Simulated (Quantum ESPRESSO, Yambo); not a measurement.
# A GW chain in Yambo: SnSe2 (1T monolayer), part 2 of 3

Aim: the G0W0 gap of SnSe2 (1T monolayer) on PBE, step by step.

Quantum ESPRESSO 7.5 and Yambo 5.3.0; PBE and many-body steps on it, plane waves. Known limits of the many-body steps: not at the basis limit; no spin-orbit coupling.

So far. Step 3 (Ground state): The gap is indirect, with the least direct gap 0.30 eV higher.

### Step 4. Bands along the symmetry lines

Level of this step: DFT, PBE, plane waves, norm-conserving pseudopotentials (Quantum ESPRESSO).

The cheap functional maps the bands first; the places of the edges decide which points the dearer methods must see.

pw.in reads:

```
&control
  calculation = 'bands'
  prefix = 'x'
  outdir = 'o'
  pseudo_dir = 'pseudo'
/
&system
  ibrav = 0
  nat = 3
  ntyp = 2
  ecutwfc = 104.0
  nbnd = 41
  force_symmorphic = .true.
/
&electrons
  conv_thr = 1e-9
  electron_maxstep = 80
  diago_full_acc = .true.
  diago_thr_init = 5e-6
/
ATOMIC_SPECIES
  Sn 118.71 Sn.upf
  Se 78.971 Se.upf
CELL_PARAMETERS angstrom
  3.8732937303 -0.0000000001 0.0000000000
  -1.9366468651 3.3543707668 0.0000000000
  0.0000000000 0.0000000000 15.0000000000
ATOMIC_POSITIONS crystal
  Sn 0.0000000000 0.0000000000 0.5000000000
  Se 0.3333333333 0.6666666667 0.6063661892
  Se 0.6666666667 0.3333333333 0.3936338108
K_POINTS crystal
  25
  0.00000000 0.00000000 0.00000000 1
  0.06250000 0.00000000 0.00000000 1
  0.12500000 0.00000000 0.00000000 1
  0.18750000 0.00000000 0.00000000 1
  0.25000000 0.00000000 0.00000000 1
  0.31250000 0.00000000 0.00000000 1
  0.37500000 0.00000000 0.00000000 1
  0.43750000 0.00000000 0.00000000 1
  0.50000000 0.00000000 0.00000000 1
  0.47916667 0.04166667 0.00000000 1
  0.45833333 0.08333333 0.00000000 1
  0.43750000 0.12500000 0.00000000 1
  0.41666666 0.16666666 0.00000000 1
  0.39583333 0.20833333 0.00000000 1
  0.37500000 0.25000000 0.00000000 1
  0.35416666 0.29166666 0.00000000 1
  0.33333333 0.33333333 0.00000000 1
  0.29166666 0.29166666 0.00000000 1
  0.25000000 0.25000000 0.00000000 1
  0.20833333 0.20833333 0.00000000 1
  0.16666666 0.16666666 0.00000000 1
  0.12500000 0.12500000 0.00000000 1
  0.08333333 0.08333333 0.00000000 1
  0.04166667 0.04166667 0.00000000 1
  0.00000000 0.00000000 0.00000000 1
```

Launch:

```bash
$ OMP_NUM_THREADS=1 mpirun -n 8 pw.x -nk 8 -in pw.in > pw.out
```

The log of the run:

```text
[banner, memory and clock lines left out]
Program PWSCF v.7.5 starts

     Atomic positions and unit cell read from directory:
     o/x.save/

     Message from routine setup:
     using ibrav=0 with symmetry is DISCOURAGED, use correct ibrav instead

     G-vector sticks info

     bravais-lattice index     =            0
     lattice parameter (alat)  =       7.3195  a.u.
     unit-cell volume          =    1315.1623 (a.u.)^3
     number of atoms/cell      =            3
     number of atomic types    =            2
     number of electrons       =        70.00
     number of Kohn-Sham states=           41
     kinetic-energy cutoff     =     104.0000  Ry
     charge density cutoff     =     416.0000  Ry
     Exchange-correlation= PBE
                           (   1   4   3   4   0   0   0)

     celldm(1)=   7.319464  celldm(2)=   0.000000  celldm(3)=   0.000000
     celldm(4)=   0.000000  celldm(5)=   0.000000  celldm(6)=   0.000000

     crystal axes: (cart. coord. in units of alat)
               a(1) = (   1.000000  -0.000000   0.000000 )
               a(2) = (  -0.500000   0.866025   0.000000 )
               a(3) = (   0.000000   0.000000   3.872673 )

     reciprocal axes: (cart. coord. in units 2 pi/alat)
               b(1) = (  1.000000  0.577350 -0.000000 )
               b(2) = (  0.000000  1.154701 -0.000000 )
               b(3) = ( -0.000000 -0.000000  0.258220 )
     Pseudo is Norm-conserving + core correction, Zval = 22.0
     Generated using ONCVPSP code by D. R. Hamann
     Using radial grid of 1628 points,  6 beta functions with:
     Pseudo is Norm-conserving + core correction, Zval = 24.0
     Generated using ONCVPSP code by D. R. Hamann
     Using radial grid of 1214 points,  6 beta functions with:
     Sn               22.00   118.71000     Sn( 1.00)
     Se               24.00    78.97100     Se( 1.00)

     12 Sym. Ops., with inversion, found

   Cartesian axes

     site n.     atom                  positions (alat units)
         1        Sn     tau(   1) = (   0.0000000   0.0000000   1.9363365  )
         2        Se     tau(   2) = (  -0.0000000   0.5773503   2.3482580  )
         3        Se     tau(   3) = (   0.5000000   0.2886751   1.5244150  )

     number of k points=    25
                       cart. coord. in units 2pi/alat
        k(    1) = (   0.0000000   0.0000000   0.0000000), wk =   0.0800000
        k(    2) = (   0.0625000   0.0360844   0.0000000), wk =   0.0800000
        k(    3) = (   0.1250000   0.0721688   0.0000000), wk =   0.0800000
[...]
[... 13 further rows ...]
        k(   24) = (   0.0416667   0.0721688   0.0000000), wk =   0.0800000
        k(   25) = (   0.0000000   0.0000000   0.0000000), wk =   0.0800000

     Dense  grid:   188435 G-vectors     FFT dimensions: (  48,  48, 192)

     The potential is recalculated from file :
     o/x.save/charge-density

     Starting wfcs are   39 randomized atomic wfcs +    2 random wfcs

     Band Structure Calculation

     End of band structure calculation

          k = 0.0000 0.0000 0.0000 ( 23571 PWs)   bands (ev):

  -206.8599-206.8599-146.3526-146.3526-146.3526-146.3526-146.3115-146.3115
  -129.0131 -84.7911 -84.7911 -84.7816 -46.5343 -46.5343 -46.5343 -46.5343
   -46.4965 -46.4965 -46.4963 -46.4963 -46.4839 -46.4838 -20.9839 -20.9839
   -20.9542 -20.9443 -20.9443 -13.1677 -11.9089  -5.3988  -0.8823  -0.3200
[...]
5.8994

          k = 0.0625 0.0361 0.0000 ( 23549 PWs)   bands (ev):

  -206.8599-206.8599-146.3526-146.3526-146.3526-146.3526-146.3115-146.3115
[...]
5.9273

          k = 0.1250 0.0722 0.0000 ( 23527 PWs)   bands (ev):

  -206.8599-206.8599-146.3526-146.3526-146.3526-146.3526-146.3115-146.3115
[...]
6.0101

[...]
k = 0.0417 0.0722 0.0000 ( 23551 PWs)   bands (ev):

  -206.8599-206.8599-146.3526-146.3526-146.3526-146.3526-146.3115-146.3115
[...]
5.9367

          k = 0.0000 0.0000 0.0000 ( 23571 PWs)   bands (ev):

  -206.8599-206.8599-146.3526-146.3526-146.3526-146.3526-146.3115-146.3115
[...]
-20.9542 -20.9443 -20.9443 -13.1677 -11.9089  -5.3988  -0.8823  -0.3200
    -0.3200   0.0535   0.0535   1.6252   3.1878   4.7041   4.7041   5.2910
     5.8994

     XML data file, pseudopotentials, collected wavefunctions
```

Elapsed: 12 s, on 8 MPI ranks of Arm Neoverse V2, shared host; peak memory 1.6 GiB.

Numbers from this step:

```
gap                        : 0.7831 eV
k of the valence top       : 0.125, 0, 0
k of the conduction bottom : 0.5, 0, 0
least direct gap           : 1.098 eV
```

The gap is 0.783 eV, −0.059 eV from the run before at this level.

Electronic bands along the path, in eV, zero at the top of the highest filled band:

```
  point  band 32  band 33  band 34  band 35  band 36  band 37  band 38  band 39
      Γ    -0.46    -0.46    -0.09    -0.09     1.48     3.05     4.56     4.56
halfway    -1.79    -1.51    -0.76    -0.09     1.79     4.04     5.43     5.45
      M    -2.19    -2.14    -0.65    -0.31     0.78     4.09     5.43     5.72
halfway    -2.95    -2.44    -0.81    -0.62     1.52     5.08     5.25     5.72
      K    -3.50    -3.12    -0.78    -0.78     1.80     5.27     5.27     6.52
halfway    -2.67    -1.39    -0.86    -0.43     2.11     4.64     5.00     5.55
      Γ    -0.46    -0.46    -0.09    -0.09     1.48     3.05     4.56     4.56
```

### Step 5. Empty states on the mesh, 6×6×1 mesh, 98 bands

The sums over transitions need many empty states on a uniform mesh; this step solves for them.

pw.in reads:

```
&control
  calculation = 'nscf'
  prefix = 'x'
  outdir = 'o'
  pseudo_dir = 'pseudo'
/
&system
  ibrav = 0
  nat = 3
  ntyp = 2
  ecutwfc = 104.0
  nbnd = 98
  force_symmorphic = .true.
/
&electrons
  conv_thr = 1e-9
  electron_maxstep = 80
  diago_full_acc = .true.
  diago_thr_init = 5e-6
/
ATOMIC_SPECIES
  Sn 118.71 Sn.upf
  Se 78.971 Se.upf
CELL_PARAMETERS angstrom
  3.8732937303 -0.0000000001 0.0000000000
  -1.9366468651 3.3543707668 0.0000000000
  0.0000000000 0.0000000000 15.0000000000
ATOMIC_POSITIONS crystal
  Sn 0.0000000000 0.0000000000 0.5000000000
  Se 0.3333333333 0.6666666667 0.6063661892
  Se 0.6666666667 0.3333333333 0.3936338108
K_POINTS automatic
  6 6 1 0 0 0
```

Launch:

```bash
$ OMP_NUM_THREADS=1 mpirun -n 8 pw.x -nk 4 -in pw.in > pw.out
```

The log of the run:

```text
[banner, memory and clock lines left out]
Program PWSCF v.7.5 starts

     Atomic positions and unit cell read from directory:
     o/x.save/

     Message from routine setup:
     using ibrav=0 with symmetry is DISCOURAGED, use correct ibrav instead

     bravais-lattice index     =            0
     lattice parameter (alat)  =       7.3195  a.u.
     unit-cell volume          =    1315.1623 (a.u.)^3
     number of atoms/cell      =            3
     number of atomic types    =            2
     number of electrons       =        70.00
     number of Kohn-Sham states=           98
     kinetic-energy cutoff     =     104.0000  Ry
     charge density cutoff     =     416.0000  Ry
     Exchange-correlation= PBE
                           (   1   4   3   4   0   0   0)

     celldm(1)=   7.319464  celldm(2)=   0.000000  celldm(3)=   0.000000
     celldm(4)=   0.000000  celldm(5)=   0.000000  celldm(6)=   0.000000

     crystal axes: (cart. coord. in units of alat)
               a(1) = (   1.000000  -0.000000   0.000000 )
               a(2) = (  -0.500000   0.866025   0.000000 )
               a(3) = (   0.000000   0.000000   3.872673 )

     reciprocal axes: (cart. coord. in units 2 pi/alat)
               b(1) = (  1.000000  0.577350 -0.000000 )
               b(2) = (  0.000000  1.154701 -0.000000 )
               b(3) = ( -0.000000 -0.000000  0.258220 )
     Pseudo is Norm-conserving + core correction, Zval = 22.0
     Generated using ONCVPSP code by D. R. Hamann
     Using radial grid of 1628 points,  6 beta functions with:
     Pseudo is Norm-conserving + core correction, Zval = 24.0
     Generated using ONCVPSP code by D. R. Hamann
     Using radial grid of 1214 points,  6 beta functions with:
     Sn               22.00   118.71000     Sn( 1.00)
     Se               24.00    78.97100     Se( 1.00)

     12 Sym. Ops., with inversion, found

   Cartesian axes

     site n.     atom                  positions (alat units)
         1        Sn     tau(   1) = (   0.0000000   0.0000000   1.9363365  )
         2        Se     tau(   2) = (  -0.0000000   0.5773503   2.3482580  )
         3        Se     tau(   3) = (   0.5000000   0.2886751   1.5244150  )

     number of k points=     7
                       cart. coord. in units 2pi/alat
        k(    1) = (   0.0000000   0.0000000   0.0000000), wk =   0.0555556
        k(    2) = (   0.0000000   0.1924501   0.0000000), wk =   0.3333333
        k(    3) = (   0.0000000   0.3849002   0.0000000), wk =   0.3333333
        k(    4) = (  -0.0000000  -0.5773503   0.0000000), wk =   0.1666667
        k(    5) = (   0.1666667   0.2886751   0.0000000), wk =   0.3333333
        k(    6) = (   0.1666667   0.4811252   0.0000000), wk =   0.6666667
        k(    7) = (   0.3333333   0.5773503   0.0000000), wk =   0.1111111

     Dense  grid:   188435 G-vectors     FFT dimensions: (  48,  48, 192)

     The potential is recalculated from file :
     o/x.save/charge-density

     Starting wfcs are   39 randomized atomic wfcs +   59 random wfcs

     Band Structure Calculation

     End of band structure calculation

          k = 0.0000 0.0000 0.0000 ( 23571 PWs)   bands (ev):

  -206.8599-206.8599-146.3526-146.3526-146.3526-146.3526-146.3115-146.3115
  -129.0131 -84.7911 -84.7911 -84.7816 -46.5343 -46.5343 -46.5343 -46.5343
   -46.4965 -46.4965 -46.4963 -46.4963 -46.4839 -46.4838 -20.9839 -20.9839
   -20.9542 -20.9443 -20.9443 -13.1677 -11.9089  -5.3988  -0.8823  -0.3200
[...]
27.9306  28.4876

          k = 0.0000 0.1925 0.0000 ( 23527 PWs)   bands (ev):

  -206.8599-206.8599-146.3526-146.3526-146.3526-146.3526-146.3115-146.3115
[...]
26.8501  27.6149

          k = 0.0000 0.3849 0.0000 ( 23518 PWs)   bands (ev):

  -206.8599-206.8599-146.3526-146.3526-146.3526-146.3526-146.3115-146.3115
[...]
22.8607  24.0487  24.3172  24.5531  24.9296  25.0596  25.4372  25.7709
    26.0411  26.1587  26.5185  26.7777  26.8342  26.9312  27.2346  27.5548
    27.9045  28.4210

          k =-0.0000-0.5774 0.0000 ( 23560 PWs)   bands (ev):

     [... further k-points ...]

     highest occupied, lowest unoccupied level (ev):     0.1302    0.9237

     XML data file, pseudopotentials, collected wavefunctions
```

Wall time 17 s (8 MPI ranks); peak memory 1.3 GiB.

This step gave:

```yaml
gap: 0.7935 eV
k_of_the_valence_top: 0, 0.1667, 0
k_of_the_conduction_bottom: 0, -0.5, 0
least_direct_gap: 1.098 eV
k_points_computed: 7
lowest_point_of_the_top_converged_band_above_the_valence_top: 27.26 eV
```

On this mesh the gap is 0.793 eV.

### Step 6. Conversion and set-up

This step: Yambo 5.3.0; conversion and set-up on PBE, plane waves, norm-conserving pseudopotentials.

The states are converted to the many-body program's format and the q mesh is built.

Launch:

```bash
$ (cd o/x.save; p2y > p2y.log; mv SAVE ../..); yambo > setup.log
```

The log of the run:

```text
 Yambo, version 5.3.0

 [02] CORE Variables Setup
 =========================

  [02.01] Unit cells
  ==================

  Cell kind             :  HCP
  Atoms in the cell     :  Sn  Se
  number of Sn atoms    :  1
  number of Se atoms    :  2

  List of atomic masses
  Mass of Sn    :  118.7100
  Mass of Se    :  78.97100

  List of atomic coordinates    : [cc]
  Sn1       :   0.00000   0.00000  14.17295  order 1
  Se1       : -0.30298E-09   4.2259       17.188      order 2
  Se2       :   3.65973   2.11295  11.15790  order 3

  Alat factors          :   7.31946   6.33884  28.34589 [a.u.]
  Direct lattice volume :   1315.16    [a.u.]
  Direct lattice vectors:  A[ 1 ]  A[ 2 ]  A[ 3 ]
   A[ 1 ]:   1.0000     -0.29812E-10   0.0000      [iru]
    7.3195     -0.18897E-09   0.0000      [cc]
   A[ 2 ]: -0.500000  1.000000  0.000000  [iru]
  -3.659732  6.338842  0.000000  [cc]
   A[ 3 ]:  0.000000  0.000000  1.000000  [iru]
    0.00000   0.00000  28.34589  [cc]

  Recip. lattice volume :  0.188608 [a.u.]
  Recip. lattice vectors:  B[ 1 ]  B[ 2 ]  B[ 3 ]
   B[ 1 ]:  1.000000  0.500000  0.000000  [iku]
   0.858421  0.495610 -0.000000  [cc]
   B[ 2 ]:  0.29812E-10   1.0000       0.0000      [iku]
   0.25591E-10  0.99122      -0.0000      [cc]
   B[ 3 ]:  0.000000  0.000000  1.000000  [iku]
  -0.000000 -0.000000  0.221661  [cc]

  [02.02] Symmetries
  ==================

  Inversion symmetry    : yes
  Spatial inversion     : yes
  Inversion index       :   7
  K-space Time-reversal : no
  Magnetic symmetries   : no
  Group table correct   : yes
  Symmetries units      :  [cc]

   [S  1]:   1.0000     -0.95069E-27   0.0000      0.23241E-17   1.0000       0.0000       0.0000       0.0000       1.0000
   [S  2]:   1.0000     -0.51636E-10   0.0000     -0.29812E-10  -1.0000       0.0000       0.0000       0.0000      -1.0000
   [S  3]: -0.500000  0.866025  0.000000 -0.866025 -0.500000  0.000000  0.000000  0.000000  1.000000
[...]
[S 11]:  0.500000  0.866025  0.000000  0.866025 -0.500000  0.000000  0.000000  0.000000  1.000000
   [S 12]:  0.500000 -0.866025  0.000000 -0.866025 -0.500000  0.000000  0.000000  0.000000  1.000000

  [02.03] Reciprocal space
  ========================

  nG shells         :   8183
  nG charge         :  188435
  nG WFs            :  27503
  nC WFs            :  23640
  G-vecs. in first 80 shells:  [ Number ]
     1    3    5    7    9   15   27   39   41
    53   65   67   79   81   93   99  111  123
   125  137  149  161  167  179  181  193  205
[...]
809   811   823   835   841   865   877   889
  ...
  Shell energy in first 80 shells:  [ mHa ]
[...]
4323.21      4421.32      4421.72      4445.89      4446.36      4519.59      4642.43      4642.58      4643.06
    4814.39      4815.10      4937.62      5011.09      5011.40      5035.50      5305.73      5306.36      5428.72
[...]
K/Q-points units:
  rlu = crystal or reduced units; cc = cartesian coordinates; iku = interal k-units

  K [1]          [rlu]:  0.000000  0.000000  0.000000
         WF components:  23571
  K [2]          [rlu]: -0.18335E-26  0.16667       0.0000
         WF components:  23527
  K [3]          [rlu]: -0.36669E-26  0.33333       0.0000
         WF components:  23518
  K [4]          [rlu]:  0.70890E-26 -0.50000       0.0000
         WF components:  23560
  K [5]          [rlu]:  0.166667  0.166667  0.000000
         WF components:  23534
  K [6]          [rlu]:  0.166667  0.333333  0.000000
         WF components:  23572
  K [7]          [rlu]:  0.333333  0.333333  0.000000
         WF components:  23640

  [02.05] Energies & Occupations
  ==============================

  [X] === General ===
  [X] Electronic Temperature                        :  0.000000  0.000000 [eV K]
  [X] Bosonic    Temperature                        :  0.000000  0.000000 [eV K]
  [X] Finite Temperature mode                       : no
  [X] El. density                                   :  0.35918E+24 [cm-3]
  [X] Fermi Level                                   :  0.130244 [eV]

  [X] === Gaps and Widths ===
  [X] Conduction Band Min                           :  0.793471 [eV]
  [X] Valence Band Max                              :  0.000000 [eV]
  [X] Filled Bands                                  :   35
  [X] Empty Bands                                   :   36   98
  [X] Direct Gap                                    :  1.097955 [eV]
  [X] Direct Gap localized at k                     :   4
  [X] Indirect Gap                                  :  0.793471 [eV]
  [X] Indirect Gap between kpts                     :   2   4
  [X] Last valence band width                       :  0.765718 [eV]
  [X] 1st conduction band width                     :  1.360905 [eV]

  E @ K [1]:  [eV]
  -206.9901 -206.9901 -146.4828 -146.4828 -146.4828 -146.4828 -146.4417 -146.4417
[...]
occ @ K [1]
[...]
E @ K [2]:  [eV]
[...]
occ @ K [2]
[...]
E @ K [3]:  [eV]
[...]
occ @ K [3]
[...]
E @ K [4]:  [eV]
[...]
occ @ K [4]
[...]
E @ K [5]:  [eV]
[...]
occ @ K [5]
[...]
E @ K [6]:  [eV]
[...]
occ @ K [6]
[...]
E @ K [7]:  [eV]
[...]
occ @ K [7]
[...]
0.000000  0.000000  0.000000  0.000000  0.000000  0.000000  0.000000  0.000000
   0.000000  0.000000  0.000000  0.000000  0.000000  0.000000  0.000000  0.000000

 [03] Transferred momenta grid and indexing
 ==========================================

 IBZ Q-points                                      :   7
 BZ  Q-points                                      :   36

 K/Q-points units:
 rlu = crystal or reduced units; cc = cartesian coordinates; iku = interal k-units

 Q [1]          [rlu]:  0.000000  0.000000  0.000000
 Q [2]          [rlu]:  0.44728E-18  0.16667       0.0000
 Q [3]          [rlu]:  0.89455E-18  0.33333       0.0000
 Q [4]          [rlu]: -0.13418E-17 -0.50000       0.0000
 Q [5]          [rlu]:  0.166667  0.166667  0.000000
 Q [6]          [rlu]:  0.166667  0.333333  0.000000
 Q [7]          [rlu]:  0.333333  0.333333  0.000000

  [03.01] X indexes
  =================

   [03.01.01] Sigma indexes
   ========================

 [06] Game Over & Game summary
```

[end of part 2 of 3]

[Paths, hosts, dates, memory and timing lines, banners, echoed tables and standing remarks are left out of the program output.]

[Logs are printed without paths, hosts, clocks, repeated set-up lines and the standing remarks that a program may print on its own settings, such as how far it seeks lower states.]

[Runs of the session that timed out or met a known fault of the program may be left out.]

[Hosts, paths, dates, database ids (printed as entryN), source tags and the programs' standing remarks are cut or masked in the printed files.]
